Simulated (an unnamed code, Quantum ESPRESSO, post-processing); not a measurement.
# Gate doping of 2H-WOS, 2 layers, AB stacking, part 6 of 9

Aim: where the induced charge goes and how the bands change when 2H-WOS, 2 layers, AB stacking is doped by a gate.

Quantum ESPRESSO 7.5; plane-wave DFT, PBEsol, GBRV ultrasoft pseudopotentials; geometry by the unnamed code with PAW datasets.

So far. Step 14 (Band structure: charge 0.0323 e against a gate): Along this path the valence top lies at Γ and the conduction bottom at K.

**16. SCF with pw.x: charge -0.0807 e against a gate**

The input, g3.in:

```
&control
  prefix = 'g3'
  outdir = './out'
  pseudo_dir = './pseudo'
  calculation = 'scf'
  tprnfor = .true.
  tefield = .true.
  dipfield = .true.
  gate = .true.
/
&system
  ibrav = 0
  nat = 6
  ntyp = 3
  ecutwfc = 40
  ecutrho = 200
  occupations = 'smearing'
  smearing = 'fd'
  degauss = 0.004
  edir = 3
  emaxpos = 0.173041
  eopreg = 0.01
  eamp = 0.0
  zgate = 0.185041
  block = .true.
  block_1 = 0.121234
  block_2 = 0.248848
  block_height = 2.0
  tot_charge = -0.0807
  nbnd = 32
/
&electrons
  conv_thr = 1e-07
  mixing_beta = 0.4
  electron_maxstep = 120
  mixing_mode = 'local-TF'
  startingpot = 'file'
/
ATOMIC_SPECIES
  S   32.0600  s_pbesol_v1.4.uspp.F.UPF
  W   183.8400  w_pbesol_v1.2.uspp.F.UPF
  O   15.9990  o_pbesol_v1.2.uspp.F.UPF
CELL_PARAMETERS angstrom
  2.98865459685019 0.00000000000000 -0.00000000000000
  -1.49432729842510 2.58825080400941 0.00000000000000
  -0.00000000000000 0.00000000000000 31.34440771600000
ATOMIC_POSITIONS crystal
  S   0.333333333333 0.666666666667 0.366239957312
  W   -0.000000000000 -0.000000000000 0.418428826952
  O   0.333333333333 0.666666666667 0.455704283434
  S   0.666666666667 0.333333333333 0.545751728520
  W   0.333333333333 0.666666666667 0.597887905060
  O   0.666666666667 0.333333333333 0.635197217023
K_POINTS automatic
  12 12 1 0 0 0
```

Started as:

```sh
cp -r out/g2.save out/g3.save
OMP_NUM_THREADS=1 mpirun -n 4 pw.x -nk 4 -in g3.in > g3.out
```

What it wrote:

```text
[banner, memory and clock lines left out]
Program PWSCF v.7.5 starts
[...]
Message from routine setup:
[...]
number of electrons       =        52.08
     number of Kohn-Sham states=           32
     kinetic-energy cutoff     =      40.0000  Ry
     charge density cutoff     =     200.0000  Ry
[...]
number of k points=    19  Fermi-Dirac smearing, width (Ry)=  0.0040
[...]
Dense  grid:    78165 G-vectors     FFT dimensions: (  25,  25, 270)
[...]
The initial density is read from file :
[...]
negative rho (up, down):  1.344E-01 0.000E+00
[...]
Starting wfcs are   42 randomized atomic wfcs
[...]
negative rho (up, down):  2.455E-01 0.000E+00
[...]
estimated scf accuracy    <     312.73407796 Ry
[...]
negative rho (up, down):  2.235E-01 0.000E+00
[...]
estimated scf accuracy    <      24.26323079 Ry
[...]
negative rho (up, down):  2.245E-01 0.000E+00
[...]
estimated scf accuracy    <       2.99817307 Ry
[...]
negative rho (up, down):  2.252E-01 0.000E+00
[...]
estimated scf accuracy    <       1.29972624 Ry
[...]
negative rho (up, down):  2.025E-01 0.000E+00
[...]
estimated scf accuracy    <       0.03528246 Ry
[...]
negative rho (up, down):  1.881E-01 0.000E+00
[...]
estimated scf accuracy    <       0.11919805 Ry
[...]
negative rho (up, down):  1.655E-01 0.000E+00
[...]
estimated scf accuracy    <       0.16095267 Ry
[...]
negative rho (up, down):  1.417E-01 0.000E+00
[...]
estimated scf accuracy    <       0.24707136 Ry
[...]
negative rho (up, down):  1.432E-01 0.000E+00
[...]
estimated scf accuracy    <       0.06181893 Ry
[...]
negative rho (up, down):  1.357E-01 0.000E+00
[...]
estimated scf accuracy    <       0.05671793 Ry
[...]
negative rho (up, down):  1.345E-01 0.000E+00
[...]
estimated scf accuracy    <       0.00348454 Ry
[...]
negative rho (up, down):  1.345E-01 0.000E+00
[...]
estimated scf accuracy    <       0.00146857 Ry
[...]
negative rho (up, down):  1.340E-01 0.000E+00
[...]
estimated scf accuracy    <       0.00032439 Ry
[...]
negative rho (up, down):  1.333E-01 0.000E+00
[...]
estimated scf accuracy    <       0.00020832 Ry
[...]
negative rho (up, down):  1.330E-01 0.000E+00
[...]
estimated scf accuracy    <       0.00013101 Ry
[...]
negative rho (up, down):  1.337E-01 0.000E+00
[...]
estimated scf accuracy    <       0.00013858 Ry
[...]
negative rho (up, down):  1.344E-01 0.000E+00
[...]
estimated scf accuracy    <       0.00014064 Ry
[...]
negative rho (up, down):  1.348E-01 0.000E+00
[...]
estimated scf accuracy    <       0.00008601 Ry
[...]
negative rho (up, down):  1.345E-01 0.000E+00
[...]
estimated scf accuracy    <       0.00003819 Ry
[...]
negative rho (up, down):  1.346E-01 0.000E+00
[...]
estimated scf accuracy    <       0.00002558 Ry
[...]
negative rho (up, down):  1.341E-01 0.000E+00
[...]
estimated scf accuracy    <       0.00000883 Ry
[...]
negative rho (up, down):  1.341E-01 0.000E+00
[...]
estimated scf accuracy    <       0.00000214 Ry
[...]
negative rho (up, down):  1.341E-01 0.000E+00
[...]
estimated scf accuracy    <       0.00000048 Ry
[...]
negative rho (up, down):  1.340E-01 0.000E+00
[...]
Total length         58.6400 bohr
[...]
estimated scf accuracy    <       0.00000016 Ry
[...]
negative rho (up, down):  1.340E-01 0.000E+00
[...]
Computed dipole along edir(3) :
[...]
Dipole               -0.9354 Ry au,         -2.3775 Debye
        Dipole field         -0.0072 Ry au,
        Potential amp.        0.8425 Ry
        Total length         58.6400 bohr
[...]
the Fermi energy is     1.7136 ev
!    total energy              =    -449.68360505 Ry
     estimated scf accuracy    <       0.00000003 Ry
     smearing contrib. (-TS)   =      -0.00098337 Ry
     internal energy E=F+TS    =    -449.68262168 Ry
[...]
one-electron contribution =   -5572.01547730 Ry
     hartree contribution      =    2792.30722067 Ry
     xc contribution           =    -113.23333701 Ry
     ewald contribution        =    2466.79871117 Ry
     electric field correction =       0.00671962 Ry
     gate field correction     =     -23.54645884 Ry
     convergence has been achieved in  25 iterations
     negative rho (up, down):  1.340E-01 0.000E+00
[...]
Total force =     0.017722     Total SCF correction =     0.000616
[...]
```

Read from the output:

| Property | Result |
| --- | --- |
| Fermi energy | 1.714 eV |

**17. Valence density**

The input, g3.rho.in:

```
&inputpp
  prefix = 'g3'
  outdir = './out'
  filplot = 'g3.rho.dat'
  plot_num = 0
/
```

Started as:

```sh
OMP_NUM_THREADS=1 mpirun -n 4 pp.x -in g3.rho.in > g3.rho.out
```

Read from the output:

```
electrons by integration : 52.08 e
```

**18. Potential by pp.x**

The input, g3.pot.in:

```
&inputpp
  prefix = 'g3'
  outdir = './out'
  filplot = 'g3.pot.dat'
  plot_num = 11
/
```

Started as:

```sh
OMP_NUM_THREADS=1 mpirun -n 4 pp.x -in g3.pot.in > g3.pot.out
```

Each curve counts from the Fermi level of its own run.

The potential energy (4.2×10¹³ electrons per cm²) oscillates, so the rows of the table below give means over windows of 2 Å about each position, cut where the curve ends. Its maxima inside the range that stand out by 2 % of the span (Å: eV): 5.2: 33.6, 7.4: 28.2, 9.8: 2.44, 12.2: -8.58, 15.4: 4.22, 17.9: -7.18. Its minima: 5.8: 27.0, 7.9: 1.32, 11.5: -18.3, 13.1: -16.4, 17.1: -16.6, 18.7: -14.9.

The runs together. The potential energy by z; means over each step:

```
z (Å)  4.2×10¹³ electrons per cm² (eV)  4.2×10¹³ holes per cm² (eV)  1.04×10¹⁴ electrons per cm² (eV)
    0                             6.39                         6.50                              6.39
    2                             6.39                         6.50                              6.39
    4                             20.6                         20.7                              20.6
    6                             29.2                         34.3                              26.1
    8                             10.1                         14.8                              7.68
   10                            0.775                         2.70                             0.248
   12                            -13.3                        -12.3                             -13.4
   14                            -9.75                        -8.89                             -9.72
   16                           -0.576                       -0.190                            -0.562
   18                            -12.3                        -12.1                             -12.3
   20                            -4.50                        -4.37                             -4.49
   22                             6.33                         6.44                              6.33
   24                             6.39                         6.50                              6.39
   26                             6.39                         6.50                              6.39
   28                             6.39                         6.50                              6.39
   30                             6.39                         6.50                              6.39
```

**19. Bands along a path: charge -0.0807 e against a gate**

The input, g3.bands.in:

```
&control
  prefix = 'g3.bands'
  outdir = './out'
  pseudo_dir = './pseudo'
  calculation = 'bands'
  tefield = .true.
  dipfield = .true.
  gate = .true.
/
&system
  ibrav = 0
  nat = 6
  ntyp = 3
  ecutwfc = 40
  ecutrho = 200
  occupations = 'smearing'
  smearing = 'fd'
  degauss = 0.004
  edir = 3
  emaxpos = 0.173041
  eopreg = 0.01
  eamp = 0.0
  zgate = 0.185041
  block = .true.
  block_1 = 0.121234
  block_2 = 0.248848
  block_height = 2.0
  tot_charge = -0.0807
  nbnd = 32
/
&electrons
  conv_thr = 1e-07
  mixing_beta = 0.4
  electron_maxstep = 120
  mixing_mode = 'local-TF'
/
ATOMIC_SPECIES
  S   32.0600  s_pbesol_v1.4.uspp.F.UPF
  W   183.8400  w_pbesol_v1.2.uspp.F.UPF
  O   15.9990  o_pbesol_v1.2.uspp.F.UPF
CELL_PARAMETERS angstrom
  2.98865459685019 0.00000000000000 -0.00000000000000
  -1.49432729842510 2.58825080400941 0.00000000000000
  -0.00000000000000 0.00000000000000 31.34440771600000
ATOMIC_POSITIONS crystal
  S   0.333333333333 0.666666666667 0.366239957312
  W   -0.000000000000 -0.000000000000 0.418428826952
  O   0.333333333333 0.666666666667 0.455704283434
  S   0.666666666667 0.333333333333 0.545751728520
  W   0.333333333333 0.666666666667 0.597887905060
  O   0.666666666667 0.333333333333 0.635197217023
K_POINTS crystal_b
4
  0.0000000000 0.0000000000 0.0000000000 14
  0.5000000000 0.0000000000 0.0000000000 14
  0.3333333333 0.3333333333 0.0000000000 14
  0.0000000000 0.0000000000 0.0000000000 1
```

Started as:

```sh
cp -r out/g3.save out/g3.bands.save
cp out/g3.xml out/g3.bands.xml
OMP_NUM_THREADS=1 mpirun -n 4 pw.x -nk 4 -in g3.bands.in > g3.bands.out
```

What it wrote:

```text
[banner, memory and clock lines left out]
Program PWSCF v.7.5 starts
[citation notice left out]

[...]
Message from routine setup:
[...]
bravais-lattice index     =            0
     lattice parameter (alat)  =       5.6477  a.u.
     unit-cell volume          =    1636.2089 (a.u.)^3
     number of atoms/cell      =            6
     number of atomic types    =            3
     number of electrons       =        52.08
     number of Kohn-Sham states=           32
     kinetic-energy cutoff     =      40.0000  Ry
     charge density cutoff     =     200.0000  Ry
     Exchange-correlation= SLA  PW   PSX  PSC
                           (   1   4  10   8   0   0   0)

[...]
PseudoPot. # 1 for S  read from file:
     ./pseudo/s_pbesol_v1.4.uspp.F.UPF
     Pseudo is Ultrasoft + core correction, Zval =  6.0
     Generated by new atomic code, or converted to UPF format
     Using radial grid of  907 points,  6 beta functions with:
                l(1) =   0
                l(2) =   0
                l(3) =   1
                l(4) =   1
                l(5) =   2
                l(6) =   2
     Q(r) pseudized with  8 coefficients,  rinner =    1.300   1.300   1.300
                                                       1.300   1.300

     PseudoPot. # 2 for W  read from file:
     ./pseudo/w_pbesol_v1.2.uspp.F.UPF
     Pseudo is Ultrasoft + core correction, Zval = 14.0
     Generated by new atomic code, or converted to UPF format
     Using radial grid of  923 points,  8 beta functions with:
                l(1) =   0
                l(2) =   0
                l(3) =   0
                l(4) =   1
                l(5) =   1
                l(6) =   2
                l(7) =   2
                l(8) =   3
     Q(r) pseudized with  6 coefficients,  rinner =    1.350   1.350   1.350
                                                       1.350   1.350   1.350
                                                       1.350

     PseudoPot. # 3 for O  read from file:
     ./pseudo/o_pbesol_v1.2.uspp.F.UPF
     Pseudo is Ultrasoft + core correction, Zval =  6.0
     Generated by new atomic code, or converted to UPF format
     Using radial grid of  737 points,  5 beta functions with:
                l(1) =   0
                l(2) =   0
                l(3) =   1
                l(4) =   1
                l(5) =   2
     Q(r) pseudized with  8 coefficients,  rinner =    0.900   0.900   0.900
                                                       0.900   0.900

     atomic species   valence    mass     pseudopotential
     S                 6.00    32.06000     S ( 1.00)
     W                14.00   183.84000     W ( 1.00)
     O                 6.00    15.99900     O ( 1.00)

      6 Sym. Ops. (no inversion) found

                                    s                        frac. trans.

      isym =  1     identity

 cryst.   s( 1) = (     1          0          0      )
                  (     0          1          0      )
                  (     0          0          1      )

 cart.    s( 1) = (  1.0000000 -0.0000000  0.0000000 )
                  (  0.0000000  1.0000000  0.0000000 )
                  (  0.0000000  0.0000000  1.0000000 )

      isym =  2     120 deg rotation - cryst. axis [0,0,1]

 cryst.   s( 2) = (     0          1          0      )
                  (    -1         -1          0      )
                  (     0          0          1      )

 cart.    s( 2) = ( -0.5000000 -0.8660254  0.0000000 )
                  (  0.8660254 -0.5000000  0.0000000 )
                  (  0.0000000  0.0000000  1.0000000 )

      isym =  3     120 deg rotation - cryst. axis [0,0,-1]

 cryst.   s( 3) = (    -1         -1          0      )
                  (     1          0          0      )
                  (     0          0          1      )

 cart.    s( 3) = ( -0.5000000  0.8660254  0.0000000 )
                  ( -0.8660254 -0.5000000  0.0000000 )
                  (  0.0000000  0.0000000  1.0000000 )

      isym =  4     inv. 180 deg rotation - cart. axis [1,0,0]

 cryst.   s( 4) = (    -1          0          0      )
                  (     1          1          0      )
                  (     0          0          1      )

 cart.    s( 4) = ( -1.0000000 -0.0000000  0.0000000 )
                  (  0.0000000  1.0000000  0.0000000 )
                  (  0.0000000  0.0000000  1.0000000 )

      isym =  5     inv. 180 deg rotation - cryst. axis [0,1,0]

 cryst.   s( 5) = (     1          1          0      )
                  (     0         -1          0      )
                  (     0          0          1      )

 cart.    s( 5) = (  0.5000000  0.8660254  0.0000000 )
                  (  0.8660254 -0.5000000  0.0000000 )
                  (  0.0000000  0.0000000  1.0000000 )

      isym =  6     inv. 180 deg rotation - cryst. axis [1,1,0]

 cryst.   s( 6) = (     0         -1          0      )
                  (    -1          0          0      )
                  (     0          0          1      )

 cart.    s( 6) = (  0.5000000 -0.8660254  0.0000000 )
                  ( -0.8660254 -0.5000000  0.0000000 )
                  (  0.0000000  0.0000000  1.0000000 )

[...]
number of k points=    43  Fermi-Dirac smearing, width (Ry)=  0.0040
[...]
Dense  grid:    78165 G-vectors     FFT dimensions: (  25,  25, 270)

     Smooth grid:    55883 G-vectors     FFT dimensions: (  24,  24, 240)

     Adding charged plate to compensate the charge of the system - add_gatefield
     see PRB 89, 245406 (2014), works only for 2D systems perpendicular to z
                                i.e. 3rd lattice vector is (0,0,c)

        prefactor of the potential in [Ha a.u.]:    -0.018356
               position of the gate within cell:     0.18504
         ion-gate + gate-gate contribution to the total energy:   -23.546459
                         gate-gate contribution:     0.014624

        Adding potential to prevent charge spilling into region of the gate
        Potential is linearly increased and decreased within the first/last eopreg of block_size
        block_size =  0.12761 in units of unit cell length
        block_height =  2.00000 in Ry

     The potential is recalculated from file :
     ./out/g3.bands.save/charge-density

     negative rho (up, down):  1.340E-01 0.000E+00

     Adding external electric field

     Computed dipole along edir(3) :
        Elec. dipole         -4.1108 Ry au,        -10.4485 Debye
        Ion. dipole          -4.1179 Ry au,        -10.4668 Debye
        Dipole               -0.9354 Ry au,         -2.3775 Debye
        Dipole field         -0.0072 Ry au,

        Potential amp.        0.8425 Ry
        Total length         58.6400 bohr

     Starting wfcs are   42 randomized atomic wfcs

     Band Structure Calculation
     Davidson diagonalization with overlap

     Computing kpt #:     1  of    11 on this pool

     Computing kpt #:     2  of    11 on this pool
     c_bands:  1 eigenvalues not converged

     Computing kpt #:     3  of    11 on this pool

     Computing kpt #:     4  of    11 on this pool

     Computing kpt #:     5  of    11 on this pool

     Computing kpt #:     6  of    11 on this pool

     Computing kpt #:     7  of    11 on this pool

     Computing kpt #:     8  of    11 on this pool

     Computing kpt #:     9  of    11 on this pool

     Computing kpt #:    10  of    11 on this pool

     Computing kpt #:    11  of    11 on this pool

     ethr =  1.92E-10,  avg # of iterations = 68.2

     End of band structure calculation

          k = 0.0000 0.0000 0.0000 (  6995 PWs)   bands (ev):

   -74.7080 -73.2532 -39.0314 -38.6467 -38.6467 -37.5694 -37.1885 -37.1885
   -19.3445 -17.8256 -15.1157 -13.5295  -7.5010  -5.8786  -5.0951  -5.0951
    -3.7220  -3.5947  -3.5947  -2.0953  -2.0953  -1.8560  -0.5855  -0.5855
     0.1207   1.6451   2.4675   2.4675   2.9901   2.9901   3.1545   3.9623

          k = 0.0357 0.0206 0.0000 (  7011 PWs)   bands (ev):

   -74.7075 -73.2527 -39.0298 -38.6553 -38.6487 -37.5678 -37.1971 -37.1905
   -19.3340 -17.8152 -15.1013 -13.5153  -7.4743  -5.8543  -5.1370  -5.0822
    -3.7143  -3.6281  -3.5816  -2.1531  -2.1181  -1.8484  -0.6398  -0.6081
     0.1003   1.6130   2.4399   2.4706   2.9050   3.0164   3.2450   3.9348

[...]
```

Numbers from this step:

```
valence top, on the run's zero       : 1.645 eV
conduction bottom, on the run's zero : 1.726 eV
gap by band count                    : 0.08082 eV
```

Band numbers count within the set of bands kept for display. Electronic bands along the path, in eV, zero at the Fermi level; # counts the bands kept:

```
  point    #10    #11    #12    #13   #14   #15   #16   #17
      Γ  -2.30  -2.30  -1.59  -0.07  0.75  0.75  1.28  1.28
halfway  -3.06  -2.75  -2.68  -1.33  0.16  0.74  1.31  2.02
      M  -3.22  -2.90  -2.39  -1.47  0.80  1.49  1.93  2.47
halfway  -3.77  -3.20  -2.66  -1.18  0.52  1.40  2.03  2.38
      K  -4.31  -3.34  -2.56  -1.06  0.01  1.38  1.51  2.41
halfway  -3.47  -2.88  -2.72  -1.38  0.03  1.02  1.30  1.81
      Γ  -2.30  -2.30  -1.59  -0.07  0.75  0.75  1.28  1.28
```

An edge by band count lies at the Fermi level or within reach of the smearing, so that band is partly filled.

Along this path the valence top lies at Γ and the conduction bottom at K.

**20. Induced charge**

Table of planar mean by z:

```
z (Å)  planar mean (e/Å³)
    6             -2.1e-7
    8              1.5e-4
   10             0.00524
   12             -8.4e-5
   14              8.1e-5
   16              7.9e-5
   18             -1.4e-5
   20             -3.9e-5
   22              6.3e-7
```

Running integral, electrons below z against z:

```
z (Å)  running integral, electrons below z (e/Å²)
    6                                     -8.9e-8
    8                                      4.1e-5
   10                                     0.00384
   12                                      0.0106
   14                                      0.0104
   16                                      0.0104
   18                                      0.0104
   20                                      0.0104
   22                                      0.0104
   24                                      0.0104
   26                                      0.0104
   28                                      0.0104
   30                                      0.0104
```

(Part 6 of 9 ends here.)

[Logs are printed without paths, hosts, clocks, repeated set-up lines and the standing remarks that a program may print on its own settings, such as how far it seeks lower states.]

[Hosts, paths, dates, database ids (printed as entryN), source tags and the programs' standing remarks are cut or masked in the printed files.]

[Maps of the electrostatic potential energy from the unnamed code leave out the sawtooth potential of an applied field or a dipole correction, so their vacuum need not be flat; planar profiles and work functions include it.]
